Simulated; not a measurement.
## Simulated STM of Ag(331)

Wanted: filled- and empty-state images of Ag(331).

Program: an electronic-structure code. Level of theory: plane-wave DFT, PBE-D3(BJ), built-in PAW, in the first sound run; inputs show where later runs differ. Results are calculated unless marked as measured.

Report form: the programs' logs are mostly left out.

### 1. Starting point

The cell holds 10 atoms: 10 Ag. Its edges and angles: a = 2.892 Å, b = 6.467 Å, c = 25.445 Å, α = 90.0°, β = 90.0°, γ = 102.9°. Vacuum lies along c.

### 2. Relaxing the slab

The structure is relaxed first, because levels and dipoles at a surface follow the positions of the outer atoms.

Contents of input.yaml:

```yaml
crystal:
  lattice:
    - [2.89206674, 0.0, 0.0]
    - [-1.44603337, 6.30311332, 0.0]
    - [0.0, 0.0, 25.4447931638]
  atoms:
    - { symbol: Ag, position: [0.05263158, 0.10526316, 0.3340565571] }
    - { symbol: Ag, position: [0.73684211, 0.47368421, 0.3709328777] }
    - { symbol: Ag, position: [0.42105263, 0.84210526, 0.4078091984] }
    - { symbol: Ag, position: [0.10526316, 0.21052632, 0.444685519] }
    - { symbol: Ag, position: [0.78947368, 0.57894737, 0.4815618397] }
    - { symbol: Ag, position: [0.47368421, 0.94736842, 0.5184381603] }
    - { symbol: Ag, position: [0.15789474, 0.31578947, 0.555314481] }
    - { symbol: Ag, position: [0.84210526, 0.68421053, 0.5921908016] }
    - { symbol: Ag, position: [0.52631579, 0.05263158, 0.6290671223] }
    - { symbol: Ag, position: [0.21052632, 0.42105263, 0.6659434429] }
kpoints:
  mp_grid: { grid: [10, 5, 1] }
hamiltonian:
  xc: pbe
  dispersion: d3bj
scf:
  occupations: { method: fermi_dirac, width: 0.1 }
  convergence: { dr2_threshold: 1.0e-08 }
efield:
  axis: 3
  dipole_correction: true
  ramp_position: 0.97
  ramp_width: 0.06
relax:
  f_tol: 0.015
  max_steps: 90
  constraints: [{ sites: [0, 1, 2] }]
output:
  write_potential: true
  write_density: true
  volumetric_format: npy
```

Run with:

```
$ dft run input.yaml --threads 4 --pin off --max-ram 6144MiB --backend cpu --events-out ev --progress --plain --runs-dir out
```

Run time: 2 min. Hardware: 4 threads of Arm Neoverse V1, shared host; peak memory 1.8 GiB; 8.1 min of CPU time.

Relaxation path:

```
step  energy less that of the first step (eV)  largest force component (eV/Å)
   1                                   0.0000                          0.2424
   2                                  -0.0176                          0.0510
   3                                  -0.0187                          0.0079
```

The atoms that moved most (Å):

```
atom     dx     dy      dz  length
Ag10  0.001  0.021  -0.094   0.096
 Ag8  0.002  0.064   0.025   0.069
 Ag7  0.001  0.032  -0.030   0.044
 Ag9  0.002  0.020   0.017   0.026
 Ag5  0.001  0.024   0.002   0.024
 Ag6  0.001  0.018  -0.001   0.018
 Ag4  0.000  0.006   0.007   0.009
```

This step gave:

| Item | Value |
| --- | --- |
| energy at zero smearing | -75907.8387 eV |
| work function, upper face | 4.281 eV |
| work function, lower face | 4.260 eV |
| dipole along the normal | -0.002126 e·Å |
| step between the vacuum levels | 0.02110 eV |

The relaxation took 3 steps and lowered the energy by 0.019 eV; the largest force on the free atoms ends at 0.0079 eV/Å.

The work function of the upper face is 4.28 eV.

### 3. Images and spectra

This step: plane-wave DFT, PBE-D3(BJ), built-in PAW; Tersoff-Hamann images.

In the Tersoff-Hamann model the current follows the density of the states between the Fermi level and the bias, at the tip's place. That density is a faint tail, so the mesh is dense, empty bands are added and converged tightly, and narrow windows give the spectrum.

Contents of input.yaml:

```yaml
crystal:
  lattice:
    - [2.89206674, 0.0, 0.0]
    - [-1.44603337, 6.30311332, 0.0]
    - [0.0, 0.0, 25.4447931638]
  atoms:
    - { symbol: Ag, position: [0.05263158, 0.10526316, 0.3340565571] }
    - { symbol: Ag, position: [0.736842105, 0.47368421, 0.3709328777] }
    - { symbol: Ag, position: [0.42105263, 0.84210526, 0.4078091984] }
    - { symbol: Ag, position: [0.1057340403, 0.2114856501, 0.4449416156] }
    - { symbol: Ag, position: [0.7916351262, 0.5827463098, 0.4816247929] }
    - { symbol: Ag, position: [0.4753665298, 0.9502089155, 0.5183936312] }
    - { symbol: Ag, position: [0.1609660756, 0.3209005936, 0.5541417818] }
    - { symbol: Ag, position: [0.8477892249, 0.6944397489, 0.593192508] }
    - { symbol: Ag, position: [0.5284383409, 0.0557343564, 0.6297157627] }
    - { symbol: Ag, position: [0.2125470022, 0.4243083582, 0.6622505742] }
kpoints:
  mp_grid: { grid: [22, 10, 1] }
hamiltonian:
  xc: pbe
  dispersion: d3bj
scf:
  occupations: { method: fermi_dirac, width: 0.05 }
  convergence: { dr2_threshold: 1.0e-09 }
  n_extra_bands: 22
efield:
  axis: 3
  dipole_correction: true
  ramp_position: 0.97
  ramp_width: 0.06
output:
  band_densities:
    - { e_range: [-0.1, 0] }
    - { e_range: [-0.5, 0] }
    - { e_range: [-1.0, 0] }
    - { e_range: [0, 0.1] }
    - { e_range: [0, 0.5] }
    - { e_range: [0, 1.0] }
    - { e_range: [-2.0, -1.8] }
    - { e_range: [-1.8, -1.6] }
    - { e_range: [-1.6, -1.4] }
    - { e_range: [-1.4, -1.2] }
    - { e_range: [-1.2, -1.0] }
    - { e_range: [-1.0, -0.8] }
    - { e_range: [-0.8, -0.6] }
    - { e_range: [-0.6, -0.4] }
    - { e_range: [-0.4, -0.2] }
    - { e_range: [-0.2, 0.0] }
    - { e_range: [0.0, 0.2] }
    - { e_range: [0.2, 0.4] }
    - { e_range: [0.4, 0.6] }
    - { e_range: [0.6, 0.8] }
    - { e_range: [0.8, 1.0] }
    - { e_range: [1.0, 1.2] }
    - { e_range: [1.2, 1.4] }
    - { e_range: [1.4, 1.6] }
    - { e_range: [1.6, 1.8] }
    - { e_range: [1.8, 2.0] }
  band_residual_tolerance: 0.0001
  dos: { projected: true, e_range: [-5, 4] }
  write_potential: true
  write_density: true
  volumetric_format: npy
```

The job ended after 4.7 min (4 threads; peak memory 5.6 GiB).

Numbers from this step:

```
energy at zero smearing        : -75907.9009 eV
work function, upper face      : 4.274 eV
work function, lower face      : 4.252 eV
dipole along the normal        : -0.002225 e·Å
decay constant at -0.1 V       : 1.131 Å⁻¹
decay constant at -0.5 V       : 1.134 Å⁻¹
decay constant at -1 V         : 1.146 Å⁻¹
decay constant at +0.1 V       : 1.119 Å⁻¹
decay constant at +0.5 V       : 1.118 Å⁻¹
decay constant at +1 V         : 0.9933 Å⁻¹
step between the vacuum levels : 0.02209 eV
```

Tip height over the top atom over a1 and a2. Constant current at the density 1.653e-07 e/Å^3, sample bias +0.1 V.

Ten even steps from '0' (4.82 Å) to '9' (5.13 Å):
```
11111111111111111111
00000000000000000000
00000000000000000000
00000000000000000000
00000000000000000000
11111111111111111111
22222222222222222222
33444444444443333333
55555555555555555555
66666666666666666666
77778888777777777777
88888888888888888888
99999999999999999999
99999999999999999999
99999999999999999999
99999999999999999999
99999999999999999999
88888888888888888888
77777777777777777777
66666666666666666666
44444444444444444444
33333333333333333333
22222221111112222222
```
Columns: a1 from 0 to 0.95; rows upwards: a2 from 0 to 0.978.

Tip height over the top atom over a1 and a2. Constant current at the density 1.006e-06 e/Å^3, sample bias +0.5 V.

Ten even steps from '0' (4.78 Å) to '9' (5.14 Å):
```
22222222222222222222
11111111111111111111
00000000000000000000
00000000000000000000
00000000000000000000
01111111111111100000
22222222222222222222
33333333333333333333
55555555555554444444
66666666666666666666
77777777777777777777
88888888888888888888
99999999999999999999
99999999999999999999
99999999999999999999
99999999999999999999
99999999999999999999
88888888888888888888
88888888777777778888
66666666666666666666
55555555555555555555
44444444444444444444
22222222222222222222
```
Columns: a1 from 0 to 0.95; rows upwards: a2 from 0 to 0.978.

Tip height over the top atom over a1 and a2. Constant current at the density 2.932e-07 e/Å^3, sample bias -0.1 V.

Values in Å, 12 rows by 16 columns, each cell a mean:
```
4.82 4.82 4.82 4.82 4.82 4.81 4.81 4.81 4.81 4.81 4.81 4.81 4.81 4.82 4.82 4.82
4.70 4.70 4.70 4.70 4.70 4.70 4.70 4.70 4.70 4.70 4.70 4.70 4.70 4.70 4.70 4.70
4.68 4.68 4.68 4.68 4.68 4.68 4.68 4.68 4.68 4.68 4.68 4.68 4.68 4.68 4.68 4.68
4.77 4.77 4.77 4.77 4.77 4.77 4.77 4.77 4.77 4.77 4.77 4.77 4.76 4.76 4.76 4.77
4.91 4.91 4.91 4.91 4.91 4.91 4.91 4.91 4.91 4.91 4.91 4.91 4.91 4.91 4.91 4.91
5.04 5.05 5.05 5.05 5.05 5.05 5.05 5.05 5.04 5.04 5.04 5.04 5.04 5.04 5.04 5.04
5.14 5.14 5.14 5.14 5.14 5.14 5.14 5.14 5.14 5.14 5.14 5.14 5.14 5.14 5.14 5.14
5.18 5.18 5.18 5.18 5.18 5.18 5.18 5.18 5.18 5.18 5.18 5.18 5.18 5.18 5.18 5.18
5.18 5.18 5.18 5.18 5.18 5.18 5.18 5.18 5.18 5.18 5.18 5.18 5.18 5.18 5.18 5.18
5.13 5.13 5.13 5.13 5.13 5.13 5.13 5.13 5.13 5.13 5.13 5.13 5.13 5.13 5.13 5.13
5.04 5.04 5.04 5.04 5.04 5.04 5.04 5.04 5.04 5.04 5.04 5.04 5.04 5.04 5.04 5.04
4.92 4.92 4.92 4.92 4.92 4.92 4.92 4.92 4.92 4.92 4.92 4.92 4.92 4.92 4.92 4.92
```
Columns: a1 from 0 to 0.95; rows upwards: a2 from 0 to 0.978.

Tip height over the top atom over a1 and a2. Constant current at the density 1.074e-06 e/Å^3, sample bias -0.5 V.

Ten even steps from '0' (4.72 Å) to '9' (5.17 Å):
```
22222222222222222222
11111111111111111111
00000000000000000000
00000000000000000000
00000000000000000000
00000111110000000000
22222222222222222222
33333333333333333333
55555555555555555555
66666666666666666666
77777777777777777777
88888888888888888888
99999999999999999999
99999999999999999999
99999999999999999999
99999999999999999999
99999999999999999999
88888888888888888888
88888888888888888888
77777777777777777777
55555555555555555555
44444444444444444444
33333333333333333333
```
Columns: a1 from 0 to 0.95; rows upwards: a2 from 0 to 0.978.

Density over a1 and a2. Constant height 5 Å over the top atom, sample bias +1 V.

Ten even steps from '_' (3.83 × 1e-6 e/Å³) to '@' (9.19 × 1e-6 e/Å³):
```
________________________________________
________________________________________
________________________________________
________________________________________
________________________________________
........................................
::::::::::::::::::::::::::::::::::::::::
----------------------------------------
++++++++++++++++++++++++++++++++++++++++
****************************************
########################################
%%%%%%%%%%%%%%%%%%%%%%%%%%%%%%%%%%%%%%%%
@@@@@@@@@@@@@@@@@@@@@@@@@@@@@@@@@@@@@@@@
@@@@@@@@@@@@@@@@@@@@@@@@@@@@@@@@@@@@@@@@
@@@@@@@@@@@@@@@@@@@@@@@@@@@@@@@@@@@@@@@@
@@@@@@@@@@@@@@@@@@@@@@@@@@@@@@@@@@@@@@@@
%%%%%%%%%%%%%%%%%%%%%%%%%%%%%%%%%%%%%%%%
########################################
++++++++++++++++++++++++++++++++++++++++
========================================
----------------------------------------
::::................................::::
........................................
```
Columns: a1 from 0 to 0.95; rows upwards: a2 from 0 to 0.978.

Local density of states 4 A over the top atom against energy, zero at the Fermi level; values in e/(Å³ eV):

```
energy (eV)  mean over the cell  over Ag (atom 10)
      -1.90              2.4e-6             4.2e-6
      -1.70              3.7e-6             6.0e-6
      -1.50              3.3e-6             5.7e-6
      -1.30              6.0e-6             1.0e-5
      -1.10              1.0e-5             1.8e-5
      -0.90              1.9e-5             3.3e-5
      -0.70              8.9e-6             1.6e-5
      -0.50              1.8e-5             2.8e-5
      -0.30              2.6e-5             4.1e-5
      -0.10              2.3e-5             3.6e-5
      -0.05              2.9e-5             4.6e-5
       0.05              1.6e-5             2.4e-5
       0.10              2.2e-5             3.3e-5
       0.30              1.8e-5             2.7e-5
       0.50              2.4e-5             3.7e-5
       0.70              3.1e-5             4.3e-5
       0.90              1.4e-4             2.4e-4
       1.10              1.8e-4             3.1e-4
       1.30              9.1e-5             1.6e-4
       1.50              1.2e-4             2.1e-4
       1.70              1.1e-4             1.9e-4
       1.90              9.6e-5             1.7e-4
```

States from 0 to 1 eV. The planar mean of the window's density by height over the top atom:

```
height over the top atom (Å)  planar mean of the window's density (e/Å³)
                        1.50                                     0.00496
                        1.75                                     0.00332
                        2.00                                     0.00216
                        2.25                                     0.00138
                        2.50                                      8.7e-4
                        2.75                                      5.4e-4
                        3.00                                      3.4e-4
                        3.25                                      2.1e-4
                        3.50                                      1.3e-4
                        3.75                                      7.8e-5
                        4.00                                      4.8e-5
                        4.25                                      2.9e-5
                        4.50                                      1.7e-5
                        4.75                                      1.1e-5
                        5.00                                      6.4e-6
                        5.25                                      3.9e-6
                        5.50                                      2.3e-6
                        5.75                                      1.4e-6
                        6.00                                      8.7e-7
                        6.25                                      5.3e-7
                        6.50                                      3.3e-7
                        6.75                                      2.0e-7
                        7.00                                      1.3e-7
```

Projected DOS per atom over height of the atomic layer and energy from the Fermi level. Layers: Ag Ag Ag Ag Ag Ag Ag Ag Ag Ag from below.

Ten even steps from '0' (0.06 states/eV) to '9' (4.80 states/eV), each cell a mean:
```
0000000000
0000000000
0000000000
0000000000
0000000000
0000000000
0000000000
0000000000
0000000000
0000000000
0000000000
0000000000
0000000000
0000000000
0000000000
0000000000
3222222333
9877767688
9755555578
9764555678
8766666677
5666676655
```
Columns: height of the atomic layer (Å) from 8.5 to 16.9 (not evenly spaced); rows upwards: energy from the Fermi level (eV) from -4.97 to 3.92.

Band density in the cb plane at fractional x = 0.106, with atoms of Ag within 0.2 Å of it.

Ten steps, logarithmic in the rise over the least value, from '0' (0.00 × 1e-2 Å⁻³) to '9' (1.22 × 1e-2 Å⁻³), each cell a mean:
```
01234555555555555555555555555665543210000000
01123455555555555555556555555555432110000000
00122344555555555555556555555554432100000000
00112334455555555555555555555554322100000000
00012334555555555555555555555554332110000000
00112345555555555555555555555554433210000000
00112345555555555555555555555555543211000000
00123455665555555555555555555556654321000000
01123456665555555555555555544576665431100000
01234456665555555555556765444688666432100000
01234566665555555555568976544687666432100000
11345666655556677555579986544455665432100000
12345665544456899655557876544556665431100000
12356766754456899755556665555566654321000000
12356769864455787655555555555666554321000000
12356668864455565555555555555666543211000000
12345666654455555555665555555666543210000000
```
Columns run along c (16.0 Å, from fractional 0.23 to 0.86 of the cell), rows up along b (6.5 Å). Atoms in or near the plane, at fractional coordinates: Ag at (0.33, 0.11), Ag at (0.44, 0.21), Ag at (0.55, 0.32).

Band density in the cb plane at fractional x = 0.106, with atoms of Ag within 0.2 Å of it.

Ten steps, logarithmic in the rise over the least value, from '0' (0.000 Å⁻³) to '9' (0.053 Å⁻³), each cell a mean:
```
01234565555555555555555555555555432110000000
01123455555555555555555555555554432100000000
00122344555566555555555555555554322100000000
00112334455555555555555555555554322100000000
00012234555555555555555556655554332110000000
00012344555555555665555556655555433210000000
00112345555555555665555555555555543211000000
00112345655555555555555555555555654321000000
00123455665555555555555555544566665421000000
01123455555555555555555655444688665431100000
01234455555555555555568876544677665431100000
01234555554455676555579986544555665421100000
11345665544456899755567876544555654321000000
12345666654456899755555555545555554321000000
12356669864455777655555555555555543211000000
12346668864455555555555555555565543210000000
11345666544455555555555555555565443210000000
```
Columns run along c (16.0 Å, from fractional 0.23 to 0.86 of the cell), rows up along b (6.5 Å). Atoms in or near the plane, at fractional coordinates: Ag at (0.33, 0.11), Ag at (0.44, 0.21), Ag at (0.55, 0.32).

[end of part 1 of 2]

[Logs are printed without paths, hosts, clocks, repeated set-up lines and the standing remarks that a program may print on its own settings, such as how far it seeks lower states.]

[Hosts, paths, dates, database ids (printed as entryN), source tags and the programs' standing remarks are cut or masked in the printed files.]
